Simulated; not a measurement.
# H-SiSi-H chair under honeycomb SnS, AC: gap against applied field, fitted and tested on a withheld row

System: H-SiSi-H chair under honeycomb SnS, AC, 2 H, 2 Si, 1 S and 1 Sn in the cell. Cell as run: a = 3.814, b = 3.814, c = 26.074 Å, angles 90.0, 90.0, 120.0°, 6 atoms. From the study “Stack of H-SiSi-H chair under honeycomb SnS, shifted by two thirds of the diagonal in a perpendicular field”.

Method: plane-wave DFT, PBE-D4, built-in PAW; response to a field along the normal, atoms held. The program's warnings: xc potential rough in thin density. Semilocal functionals give gaps that are too small, and excitons are not included. Spin-orbit coupling is left out, which matters for the bands of elements this heavy.

The smaller of the gaps on the path and on the k-mesh, counted as 0 under 0.03 eV.

Computed values, one withheld:

```csv
applied field (V/Å),gap (eV)
-0.05,?
0,0.6153
0.05,0.7082
0.1,0.8012
0.2,0.9873
0.3,1.1733
```

Q: Fit the rows given and predict the gap at applied field = -0.05 V/Å.

**Law.** A field shifts band edges to first order where they sit on different layers and to second order through mixing, so the gap is fitted as a parabola in the field. In symbols, E_g = c0 + c1 F + c2 F², with gap in eV.

**Fit.** Least squares on 5 rows gives c0 = 0.615265, c1 = 1.85936 and c2 = 0.0027505.

```
applied field (V/Å)  computed      fit  computed − fit
                  0    0.6153  0.61526         0.00004
               0.05    0.7082  0.70824        -0.00004
                0.1    0.8012  0.80123        -0.00003
                0.2    0.9873  0.98725         0.00005
                0.3    1.1733  1.17332        -0.00002
```

The linear term is 1.86 eV per V/Å and the quadratic one 0.00275 eV per (V/Å)².

**Prediction.** At applied field = -0.05 V/Å the law predicts 0.52230 eV. The computed value is 0.5225 eV, 0.00020 above the prediction (under 0.1 % of it). The row lies beyond the fitted rows, so this is an extrapolation. The miss is 5.3 times the rms residual of the fit, 0.00004.

Measured cost of this study's runs, whether or not they are used above (PBE-D4, Si2SnH2S, 6 atoms, k-mesh 18×18×1, cutoff 420 eV), all on 2 threads of Arm Neoverse V1, shared host:

| run | runs | wall time |
| --- | --- | --- |
| SCF, bands and DOS | 2 | 65 to 69 s each |
| SCF and bands | 4 | 28 to 29 s each |

[Logs are printed without paths, hosts, clocks, repeated set-up lines and the standing remarks that a program may print on its own settings, such as how far it seeks lower states.]

[Hosts, paths, dates, database ids (printed as entryN), source tags and the programs' standing remarks are cut or masked in the printed files.]

[Maps of the electrostatic potential energy from the program leave out the sawtooth potential of an applied field or a dipole correction, so their vacuum need not be flat; planar profiles and work functions include it.]
